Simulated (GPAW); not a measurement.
**Core-hole calculation of the Ga K edge in GaFe3 (Fm-3m)**

Aim: the near-edge shape at the Ga K edge of GaFe3 (Fm-3m), and what the core hole does to it.

Method: X-ray absorption from dipole matrix elements to empty bands, plane-wave PAW LDA, in GPAW 26.7.0.

### 1. The starting structure

The structure is cubic, space group Fm-3m (No. 225). The conventional cell has a = 5.783 Å, b = 5.783 Å, c = 5.783 Å, α = 90.00°, β = 90.00°, γ = 90.00°. Nearest to Ga lie 8 Fe at 2.50 Å. Fe has 4 Ga at 2.50 Å and 4 Fe at 2.50 Å nearest. Nearest to Fe lie 8 Fe at 2.50 Å. Farther neighbours are not listed.

### 2. The field without a hole

A plain self-consistent run shows whether there is a gap and which moments survive; both decide the set-up of the core-hole run.

File scf.py:

```python
import numpy as np
from ase import Atoms
from ase.parallel import parprint, paropen
from gpaw import GPAW, PW, FermiDirac, Mixer, MixerDif, setup_paths
from gpaw.test import gen
setup_paths.insert(0, '.')
gen('Ga', name='nch1s', xcname='LDA', corehole=(1, 0, 0), write_xml=True)
from gpaw.mpi import world
world.barrier()

atoms = Atoms('GaFe3',
    cell=[[0, 2.891594, 2.891594],
     [2.891594, 0, 2.891594],
     [2.891594, 2.891594, 0]],
    scaled_positions=[[0, 0, 0],
     [0.25, 0.25, 0.25],
     [0.75, 0.75, 0.75],
     [0.5, 0.5, 0.5]],
    magmoms=[0.0, 4.0, 4.0, 4.0],
    pbc=True)
atoms.calc = calc = GPAW(legacy_gpaw=True, mode=PW(430, force_complex_dtype=True), xc='LDA', setups={0: 'nch1s'},
    kpts={'size': (7, 7, 7), 'gamma': True}, occupations=FermiDirac(0.05),
    charge=0, mixer=MixerDif(0.05, 8, 50), maxiter=150,
    convergence={'density': 0.0001, 'eigenstates': 1e-6}, txt='scf.txt')
energy = atoms.get_potential_energy() + calc.get_reference_energy()
ef = calc.get_fermi_level()
out = dict(energy=energy, fermi=ef, forces=atoms.get_forces().tolist(), magmoms=atoms.get_magnetic_moments().tolist())
parprint(f'all-electron energy {energy:.4f} eV, Fermi level {ef:.4f} eV')
ev = np.array([[calc.get_eigenvalues(k, s) for k in range(len(calc.get_ibz_k_points()))] for s in range(calc.get_number_of_spins())])
out['homo'], out['lumo'], out['counts'] = ev[ev < ef].max(), ev[ev > ef].min(), sorted(set((ev < ef).sum((0, 2)).tolist()))
out['filled'] = (ev[:, 0] < ef).sum(1).tolist()
import json
with paropen('out.json', 'w') as f:
    json.dump(out, f)
```

On the command line:

```bash
> OMP_NUM_THREADS=1 mpirun -n 4 gpaw python scf.py
```

Numbers of over 12 decimals in the logs are rounded to 6 here.

The log of the run:

```text
Input parameters:
  convergence: {density: 0.0001,
                eigenstates: 1e-06}
  kpts: {gamma: True,
         size: (7, 7, 7)}
  maxiter: 150
  mixer: {backend: pulay,
          beta: 0.05,
          method: difference,
          nmaxold: 8,
          weight: 50}
  mode: {ecut: 430.0,
         force_complex_dtype: True,
         name: pw}
  occupations: {fixmagmom: False,
                name: fermi-dirac,
                width: 0.05}
  setups: {0: nch1s}

Initialize ...

[... PAW data sets ...]

Reference energy: -156481.874208  # eV

Spin-polarized calculation.
Initial magnetic moment: 12.000000

[... convergence settings ...]
Symmetries present (total): 48
  [... symmetry matrices ...]

343 k-points: 7 x 7 x 7 Monkhorst-Pack grid
20 k-points in the irreducible part of the Brillouin zone
       k-points in crystal coordinates                weights
   0:     0.00000000    0.00000000    0.00000000          1/343
   1:     0.14285714    0.14285714    0.00000000          6/343
   2:     0.14285714    0.14285714    0.14285714          8/343
   3:     0.28571429    0.14285714    0.14285714         12/343
   4:     0.28571429    0.28571429    0.00000000          6/343
   5:     0.28571429    0.28571429    0.14285714         24/343
   6:     0.28571429    0.28571429    0.28571429          8/343
   7:     0.42857143   -0.28571429   -0.28571429         12/343
   8:     0.42857143    0.28571429   -0.42857143         48/343
   9:     0.42857143    0.28571429   -0.28571429         24/343
          ...
  19:     0.42857143    0.42857143    0.42857143          8/343

Wave functions: Plane wave expansion
  Cutoff energy: 430.000 eV
  Number of coefficients (min, max): 941, 990
  Pulay-stress correction: 0.000000 eV/Ang^3 (de/decut=0.000000)
  Using FFTW library
  Wavefunction extrapolation:
    Improved wavefunction reuse through dual PAW basis

Occupation numbers: Fermi-Dirac:
  width: 0.0500  # eV

Eigensolver
   Davidson(niter=2)

Densities:
  Coarse grid: 20*20*20 grid
  Fine grid: 40*40*40 grid
  Total Charge: 0.000000

Density mixing:
  Method: difference
  Backend: pulay
  Linear mixing parameter: 0.05
  old densities: 8
  Width of damping distribution: 1.1
  Damping of long wavelength oscillations: 50

[... Hamiltonian set-up ...]
Number of atoms: 4
Number of atomic orbitals: 31
Number of bands in calculation: 28
Number of valence electrons: 27
Bands to converge: occupied

... initialized

Initializing position-dependent things.

Density initialized from atomic densities
Creating initial wave functions:
  28 bands from LCAO basis set

                    Fe

                Fe

           Fe

       Ga

Atomic positions and initial magnetic moments

Positions:
   0 Ga     0.000000    0.000000    0.000000    ( 0.0000,  0.0000,  0.0000)
   1 Fe     1.445797    1.445797    1.445797    ( 0.0000,  0.0000,  4.0000)
   2 Fe     4.337391    4.337391    4.337391    ( 0.0000,  0.0000,  4.0000)
   3 Fe     2.891594    2.891594    2.891594    ( 0.0000,  0.0000,  4.0000)

Unit cell:
           periodic     x           y           z      points  spacing
  1. axis:    yes    0.000000    2.891594    2.891594    20     0.1669
  2. axis:    yes    2.891594    0.000000    2.891594    20     0.1669
  3. axis:    yes    2.891594    2.891594    0.000000    20     0.1669

  Lengths:   4.089331   4.089331   4.089331
  Angles:   60.000000  60.000000  60.000000

Effective grid spacing dv^(1/3) = 0.1822

iter:   1   -32.658334                   +12.0233
iter:   2   -33.768845   -0.64  -1.38    +9.0400
iter:   3   -34.017122   -1.44  -1.38    +6.8167
iter:   4   -34.067697   -1.55  -1.51    +6.2969
iter:   5   -34.056213   -2.32  -1.88    +6.2795
iter:   6   -34.121729   -2.58  -1.90    +6.2015
iter:   7   -34.086516   -1.90  -1.78    +6.1877
iter:   8   -34.062268   -3.03  -1.93    +6.1468
[...]
iter:  10   -34.059482c  -3.18  -2.04    +5.9576
iter:  11   -34.060112c  -3.56  -2.17    +5.9141
iter:  12   -34.064210c  -3.87  -2.26    +5.8815
iter:  13   -34.064351c  -4.48  -2.20    +5.8488
[...]
iter:  16   -34.050754c  -5.02  -2.39    +5.8209
iter:  17   -34.053545c  -3.28  -2.38    +5.9434
[...]
iter:  19   -34.059519   -2.85  -3.56    +6.1063
iter:  20   -34.059799   -4.08  -2.31    +6.1023
iter:  21   -34.055665c  -4.44  -2.30    +6.0913
[...]
iter:  24   -34.050539   -4.10  -2.35    +6.0831
[...]
iter:  34   -34.050356c  -6.59c -3.00    +6.0035
iter:  35   -34.050352c  -6.70c -3.06    +6.0014
iter:  36   -34.050278c  -6.65c -3.09    +6.0012
iter:  37   -34.050266c  -7.28c -3.13    +6.0009
[...]
iter:  41   -34.050217c  -5.90  -3.18    +5.9949
iter:  42   -34.050057c  -5.51  -3.26    +5.9955
iter:  43   -34.050100c  -7.05c -3.57    +5.9949
iter:  44   -34.049934c  -6.76c -3.44    +5.9941
iter:  45   -34.049914c  -5.21  -3.26    +5.9935
iter:  46   -34.049966c  -6.33c -4.16c   +5.9941

Converged after 46 iterations.

Dipole moment: (-0.000000, -0.000000, -0.000000) |e|*Ang

Total magnetic moment: (0.000000, 0.000000, 5.994091)
Local magnetic moments:
   0 Ga ( 0.000000,  0.000000, -0.066155)
   1 Fe ( 0.000000,  0.000000,  1.839666)
   2 Fe ( 0.000000,  0.000000,  1.839666)
   3 Fe ( 0.000000,  0.000000,  2.376469)

Energy contributions relative to reference atoms: (reference = -156481.874208)

Kinetic:        +38.797673
Potential:      -31.670587
External:        +0.000000
XC:             -41.574384
Entropy (-ST):   -0.025125
Local:           +0.409895
SIC:             +0.000000
--------------------------
Free energy:    -34.062529
Extrapolated:   -34.049966

Spin contamination: 0.191282 electrons
Showing only first 2 kpts
                      Up                     Down
 Kpt  Band  Eigenvalues  Occupancy  Eigenvalues  Occupancy
  0    11      8.63935    1.00000     10.36522    0.00000
  0    12      8.63935    1.00000     10.74418    0.00000
  0    13      8.63935    1.00000     10.74418    0.00000
  0    14      8.85849    0.99996     10.75579    0.00000

  1    11      8.36698    1.00000     10.07042    0.00000
  1    12      8.36698    1.00000     10.60292    0.00000
  1    13      8.37983    1.00000     10.73526    0.00000
  1    14      8.85090    0.99996     10.77928    0.00000

Fermi level: 9.35941

No gap
No difference between direct/indirect transitions

Forces in eV/Ang:
  0 Ga    0.00000    0.00000   -0.00000
  1 Fe   -0.00000    0.00000    0.00000
  2 Fe   -0.00000    0.00000    0.00000
  3 Fe    0.00000    0.00000    0.00000
Scalar-relativistic atomic LDA calculation for Ga (Gallium, Z=31)
Core hole in 1s state (1s occupation: 2.0)
600 radial gridpoints.
|------------------------------------------------|
|------------------------------------------------|
[... the atom generator's iteration count ...]

Energy contributions:
-------------------------
Kinetic:    +1972.184799
XC:           -72.597836
Potential:  -3840.247246
-------------------------
Total:      -1940.660283

state      eigenvalue         ekin         rmax
-----------------------------------------------
1s^2.0 :  -375.030000   481.718074        0.032
2s^2.0 :   -46.288952    91.904266        0.183
2p^6.0 :   -40.360200    89.727351        0.146
3s^2.0 :    -5.415739    20.699600        0.565
3p^6.0 :    -3.626001    18.420027        0.567
3d^10.0:    -0.713236    12.977628        0.531
4s^2.0 :    -0.336865     1.972734        1.883
4p^1.0 :    -0.100461     0.934904        2.519
-----------------------------------------------
(units: Bohr and Hartree)

Generating PAW setup
Kinetic energy of the core from tauc = 1987.57013619865
Cutoffs:
rc(s)=2.200
rc(p)=2.200
rc(d)=2.200
rc(vbar)=1.980
rc(comp)=2.200
rc(nct)=2.200

Kinetic energy of the core states: 1967.304428
Charge: 0.0
Core electrons: 28.0
Valence electrons: 3.0
Pseudo-core charge: 1.942142
Shape function alpha=2.066
Pseudo-electron charge 5.235165
state    eigenvalue         norm
--------------------------------
4s(2) :    -0.336865     1.140380
*s    :     0.663135
4p(1) :    -0.100461     1.012264
*p    :     0.899539
*d    :     0.000000
--------------------------------

Diagonalizing with gridspacing h=0.050

state   all-electron     PAW
-------------------------------
4s:      -0.336865    -0.337024
4p:      -0.100461    -0.100552
*d:                    0.030615
*f:                    0.065359
-------------------------------
all-electron energy -156515.9242 eV, Fermi level 9.3594 eV
```

Wall time 29 s (4 MPI ranks of AMD EPYC 7R43, shared host); peak memory 0.24 GiB.

The mesh shows no gap, so the system is treated as a metal and the core electron is put at the Fermi level (neutral cell).

Site moments (μB): -0.07, 1.84, 1.84, 2.38.

### 3. Spectrum without a core hole, Ga atom 1

This cheap baseline ignores the attraction of the hole: it shows the absorber's empty states as they are in the ground state. The data set with a hole of occupation 0 only carries the core orbital.

The absorber has 8 Fe at 2.50 Å and 6 Fe at 2.89 Å (cube and octahedron, as in bcc, site symmetry m-3m).

File xas.py:

```python
import numpy as np
from ase import Atoms
from ase.parallel import parprint, paropen
from gpaw import GPAW, PW, FermiDirac, Mixer, MixerDif, setup_paths
from gpaw.test import gen
setup_paths.insert(0, '.')
gen('Ga', name='nch1s', xcname='LDA', corehole=(1, 0, 0), write_xml=True)
from gpaw.mpi import world
world.barrier()

atoms = Atoms('GaFe3',
    cell=[[0, 2.891594, 2.891594],
     [2.891594, 0, 2.891594],
     [2.891594, 2.891594, 0]],
    scaled_positions=[[0, 0, 0],
     [0.25, 0.25, 0.25],
     [0.75, 0.75, 0.75],
     [0.5, 0.5, 0.5]],
    magmoms=[0.0, 4.0, 4.0, 4.0],
    pbc=True)
atoms.calc = calc = GPAW(legacy_gpaw=True, mode=PW(430, force_complex_dtype=True), xc='LDA', setups={0: 'nch1s'},
    kpts={'size': (10, 10, 10), 'gamma': True}, occupations=FermiDirac(0.1),
    charge=0, mixer=MixerDif(0.05, 8, 50), maxiter=150,
    convergence={'density': 0.0001, 'eigenstates': 1e-6}, txt='scf.txt')
energy = atoms.get_potential_energy() + calc.get_reference_energy()
ef = calc.get_fermi_level()
out = dict(energy=energy, fermi=ef, forces=atoms.get_forces().tolist(), magmoms=atoms.get_magnetic_moments().tolist())
parprint(f'all-electron energy {energy:.4f} eV, Fermi level {ef:.4f} eV')
ev = np.array([[calc.get_eigenvalues(k, s) for k in range(len(calc.get_ibz_k_points()))] for s in range(calc.get_number_of_spins())])
out['homo'], out['lumo'], out['counts'] = ev[ev < ef].max(), ev[ev > ef].min(), sorted(set((ev < ef).sum((0, 2)).tolist()))
out['filled'] = (ev[:, 0] < ef).sum(1).tolist()

from ase.units import Ha
from gpaw.xas import dipole_matrix_elements
nb = int(calc.get_number_of_electrons() / 2) + 47
top = nb
nscf = calc.fixed_density(kpts={'size': (6, 6, 6), 'gamma': True},
    convergence={'eigenstates': 1.0}, txt='nscf.txt')
nscf.diagonalize_full_hamiltonian(nbands=nb)
cell = atoms.cell.array
ops = [cell.T @ U.T @ np.linalg.inv(cell.T) for U in nscf.wfs.kd.symmetry.op_scc]
E = np.arange(-25, 34, 0.1)
fwhm = np.interp(E, [4, 25], [1.82, 3.5])
Y, X, zero, highest = 0, 0, 1e9, 1e9
for spin in range(nscf.get_number_of_spins()):
    wfs = nscf.wfs
    mine = wfs.bd.get_slice()  # this rank's bands
    A = dipole_matrix_elements(wfs.setups[0])
    eps = np.zeros((wfs.kd.nibzkpts, nb))
    d = np.zeros((3, A.shape[1], wfs.kd.nibzkpts, nb), complex)
    for kpt in wfs.kpt_u:
        if kpt.s == spin and 0 in kpt.P_ani:
            eps[kpt.k, mine] = kpt.eps_n * Ha
            d[:, :, kpt.k, mine] = (kpt.weight * wfs.nspins / 2) ** 0.5 * np.inner(A, kpt.P_ani[0])
    world.sum(eps)
    world.sum(d)
    T = np.einsum('amkn,bmkn->abkn', d, d.conj()).real
    T = sum(np.einsum('ai,ijkn,bj->abkn', R, T, R) for R in ops) / len(ops)
    empty = eps > ef
    zero, highest = min(zero, eps[empty].min()), min(highest, eps[:, top - 1].min())
    lines = [(eps, T, empty)] if spin == 0 else lines + [(eps, T, empty)]
for eps, T, empty in lines:
    f = np.einsum('aakn->akn', T).reshape(3, -1)
    x = eps.ravel() - zero
    w = np.interp(x, E, fwhm) / 2.35482
    g = np.exp(-0.5 * ((E[:, None] - x) / w) ** 2) / (w * (2 * np.pi) ** 0.5)
    Y = Y + (f * empty.ravel()) @ g.T
    X = X + (f * ~empty.ravel()) @ g.T
out.update(E=E.round(2).tolist(), xas=Y.tolist(), xes=X.tolist(), zero=zero, valid=highest - zero, nk=len(eps), nb=nb)
for i in range(0, len(E), 10):
    parprint(f'{E[i]:7.2f}', *(f'{v:10.3e}' for v in Y[:, i]))
import json
with paropen('out.json', 'w') as f:
    json.dump(out, f)
```

On the command line:

```bash
> OMP_NUM_THREADS=1 mpirun -n 4 gpaw python xas.py
```

The log of the run:

```text
Input parameters:
  convergence: {density: 0.0001,
                eigenstates: 1e-06}
  kpts: {gamma: True,
         size: (10, 10, 10)}
  maxiter: 150
  mixer: {backend: pulay,
          beta: 0.05,
          method: difference,
          nmaxold: 8,
          weight: 50}
  mode: {ecut: 430.0,
         force_complex_dtype: True,
         name: pw}
  occupations: {fixmagmom: False,
                name: fermi-dirac,
[...]
4s:      -0.336865    -0.337024
4p:      -0.100461    -0.100552
*d:                    0.030615
*f:                    0.065359
-------------------------------
all-electron energy -156515.9202 eV, Fermi level 9.3899 eV
 -25.00 2.161e-236 2.161e-236 2.161e-236
 -24.00 1.431e-218 1.431e-218 1.431e-218
 -23.00 1.779e-201 1.779e-201 1.779e-201
 -22.00 4.148e-185 4.148e-185 4.148e-185
[...]
32.00  3.078e-07  3.078e-07  3.078e-07
  33.00  3.676e-07  3.676e-07  3.676e-07
[key lines of the parts left out:]
Converged after 57 iterations.
Dipole moment: (0.000000, 0.000000, 0.000000) |e|*Ang
Free energy:    -34.109749
Fermi level: 9.38987
```

The job ended after 46 s (4 MPI ranks; peak memory 0.37 GiB; 3.1 min of CPU time).

The Ga K spectrum, Ga atom 1, no core hole (energy from the lowest empty level; intensity scaled to a mean of 1 over the first 20 eV):

| E (eV) | intensity |
| --- | --- |
| -2.0 | 0.00 |
| -1.5 | 0.01 |
| -1.0 | 0.04 |
| -0.5 | 0.11 |
| 0.0 | 0.21 |
| 0.5 | 0.32 |
| 1.0 | 0.42 |
| 1.5 | 0.50 |
| 2.0 | 0.56 |
| 2.5 | 0.58 |
| 3.0 | 0.58 |
| 3.5 | 0.56 |
| 4.0 | 0.55 |
| 4.5 | 0.54 |
| 5.0 | 0.54 |
| 5.5 | 0.57 |
| 6.0 | 0.68 |
| 6.5 | 0.91 |
| 7.0 | 1.20 |
| 7.5 | 1.40 |
| 8.0 | 1.42 |
| 8.5 | 1.33 |
| 9.0 | 1.29 |
| 9.5 | 1.39 |
| 10.0 | 1.53 |
| 10.5 | 1.56 |
| 11.0 | 1.44 |
| 11.5 | 1.24 |
| 12.0 | 1.09 |
| 12.5 | 1.07 |
| 13.0 | 1.15 |
| 13.5 | 1.26 |
| 14.0 | 1.33 |
| 14.5 | 1.33 |
| 15.0 | 1.26 |
| 15.5 | 1.16 |
| 16.0 | 1.07 |
| 16.5 | 1.05 |
| 17.0 | 1.08 |
| 17.5 | 1.14 |
| 18.0 | 1.16 |
| 18.5 | 1.12 |
| 19.0 | 1.01 |
| 19.5 | 0.89 |
| 20.0 | 0.78 |
| 20.5 | 0.72 |
| 21.0 | 0.70 |
| 21.5 | 0.72 |
| 22.0 | 0.74 |
| 22.5 | 0.74 |
| 23.0 | 0.73 |
| 23.5 | 0.71 |
| 24.0 | 0.68 |
| 24.5 | 0.66 |
| 25.0 | 0.66 |
| 25.5 | 0.69 |
| 26.0 | 0.74 |
| 26.5 | 0.81 |
| 27.0 | 0.89 |
| 27.5 | 0.95 |
| 28.0 | 1.00 |
| 28.5 | 1.02 |
| 29.0 | 1.02 |
| 29.5 | 0.99 |
| 30.0 | 0.97 |
| 30.5 | 0.95 |
| 31.0 | 0.96 |
| 31.5 | 0.99 |
| 32.0 | 1.06 |

Main maxima below 30 eV (height): 2.6 eV (0.58), 7.8 eV (1.44), 10.4 eV (1.57), 14.2 eV (1.34), 18.0 eV (1.16), 22.4 eV (0.74) and 28.6 eV (1.02). A K edge sees empty p states on the absorber.

The same matrix elements for filled bands give the Ga K emission of Ga atom 1 (ground-state approximation; energy from the lowest empty level, largest value 1):

| E (eV) | emission |
| --- | --- |
| -24.00 | 0.00 |
| -23.25 | 0.00 |
| -22.50 | 0.00 |
| -21.75 | 0.00 |
| -21.00 | 0.00 |
| -20.25 | 0.00 |
| -19.50 | 0.00 |
| -18.75 | 0.00 |
| -18.00 | 0.00 |
| -17.25 | 0.00 |
| -16.50 | 0.00 |
| -15.75 | 0.00 |
| -15.00 | 0.00 |
| -14.25 | 0.00 |
| -13.50 | 0.00 |
| -12.75 | 0.00 |
| -12.00 | 0.00 |
| -11.25 | 0.00 |
| -10.50 | 0.00 |
| -9.75 | 0.01 |
| -9.00 | 0.02 |
| -8.25 | 0.03 |
| -7.50 | 0.03 |
| -6.75 | 0.09 |
| -6.00 | 0.29 |
| -5.25 | 0.58 |
| -4.50 | 0.80 |
| -3.75 | 0.94 |
| -3.00 | 1.00 |
| -2.25 | 0.86 |
| -1.50 | 0.59 |
| -0.75 | 0.33 |
| 0.00 | 0.14 |
| 0.75 | 0.04 |
| 1.50 | 0.01 |
| 2.25 | 0.00 |
| 3.00 | 0.00 |

Emission maxima: -3.2 eV (1.00).

### 4. Supercell without a hole, the energy reference

The photon energy needs a difference of total energies, so the cell and mesh of the coming hole run are first run without a hole.

Edit scf.py of step 2 so:

```diff
@@ -10,14 +10,26 @@
 
-atoms = Atoms('GaFe3',
-    cell=[[0, 2.891594, 2.891594],
-     [2.891594, 0, 2.891594],
-     [2.891594, 2.891594, 0]],
+atoms = Atoms('Ga4Fe12',
+    cell=[[0, -5.783188, 0],
+     [-5.783188, 0, 0],
+     [0, 0, -5.783188]],
     scaled_positions=[[0, 0, 0],
+     [0.5, 0, 0.5],
+     [0, 0.5, 0.5],
+     [0.5, 0.5, 0],
+     [0.75, 0.75, 0.75],
+     [0.25, 0.75, 0.25],
+     [0.75, 0.25, 0.25],
+     [0.25, 0.25, 0.75],
      [0.25, 0.25, 0.25],
-     [0.75, 0.75, 0.75],
-     [0.5, 0.5, 0.5]],
-    magmoms=[0.0, 4.0, 4.0, 4.0],
+     [0.75, 0.25, 0.75],
+     [0.25, 0.75, 0.75],
+     [0.75, 0.75, 0.25],
+     [0.5, 0.5, 0.5],
+     [0, 0.5, 0],
+     [0.5, 0, 0],
+     [0, 0, 0.5]],
+    magmoms=[0.0, 0.0, 0.0, 0.0, 4.0, 4.0, 4.0, 4.0, 4.0, 4.0, 4.0, 4.0, 4.0, 4.0, 4.0, 4.0],
     pbc=True)
 atoms.calc = calc = GPAW(legacy_gpaw=True, mode=PW(430, force_complex_dtype=True), xc='LDA', setups={0: 'nch1s'},
-    kpts={'size': (7, 7, 7), 'gamma': True}, occupations=FermiDirac(0.05),
+    kpts={'size': (3, 3, 3), 'gamma': True}, occupations=FermiDirac(0.1),
     charge=0, mixer=MixerDif(0.05, 8, 50), maxiter=150,
```

On the command line:

```bash
> OMP_NUM_THREADS=1 mpirun -n 4 gpaw python scf.py
```

The log of the run:

```text
Input parameters:
  convergence: {density: 0.0001,
                eigenstates: 1e-06}
  kpts: {gamma: True,
         size: (3, 3, 3)}
  maxiter: 150
  mixer: {backend: pulay,
          beta: 0.05,
          method: difference,
          nmaxold: 8,
          weight: 50}
  mode: {ecut: 430.0,
         force_complex_dtype: True,
         name: pw}
  occupations: {fixmagmom: False,
                name: fermi-dirac,
[...]
4s(2) :    -0.336865     1.140380
*s    :     0.663135
4p(1) :    -0.100461     1.012264
*p    :     0.899539
*d    :     0.000000
--------------------------------

Diagonalizing with gridspacing h=0.050

state   all-electron     PAW
-------------------------------
4s:      -0.336865    -0.337024
4p:      -0.100461    -0.100552
*d:                    0.030615
*f:                    0.065359
-------------------------------
all-electron energy -626063.7383 eV, Fermi level 9.3911 eV
[key lines of the parts left out:]
Converged after 57 iterations.
Dipole moment: (0.000000, 0.000000, 0.000000) |e|*Ang
Free energy:   -136.492445
Fermi level: 9.39111
```

Wall time 82 s (4 MPI ranks); peak memory 0.43 GiB; 5.5 min of CPU time.

Reference energy: -626063.738 eV with the cores included.

[end of part 1 of 2]

[Banner, clock and machine lines of the logs are left out without a mark of their own.]

[Logs are printed without paths, hosts, clocks, repeated set-up lines and the standing remarks that a program may print on its own settings, such as how far it seeks lower states.]

[Hosts, paths, dates, database ids (printed as entryN), source tags and the programs' standing remarks are cut or masked in the printed files.]

[Lists of maxima count a maximum above −3 eV only where it reaches 4 % of the highest in the window and stands out from its surroundings by 2 % of it (1.5 % where it reaches 55 %); shoulders and weaker maxima are passed over, and of the rest the first, up to two pre-edge ones and the few strongest are named.]
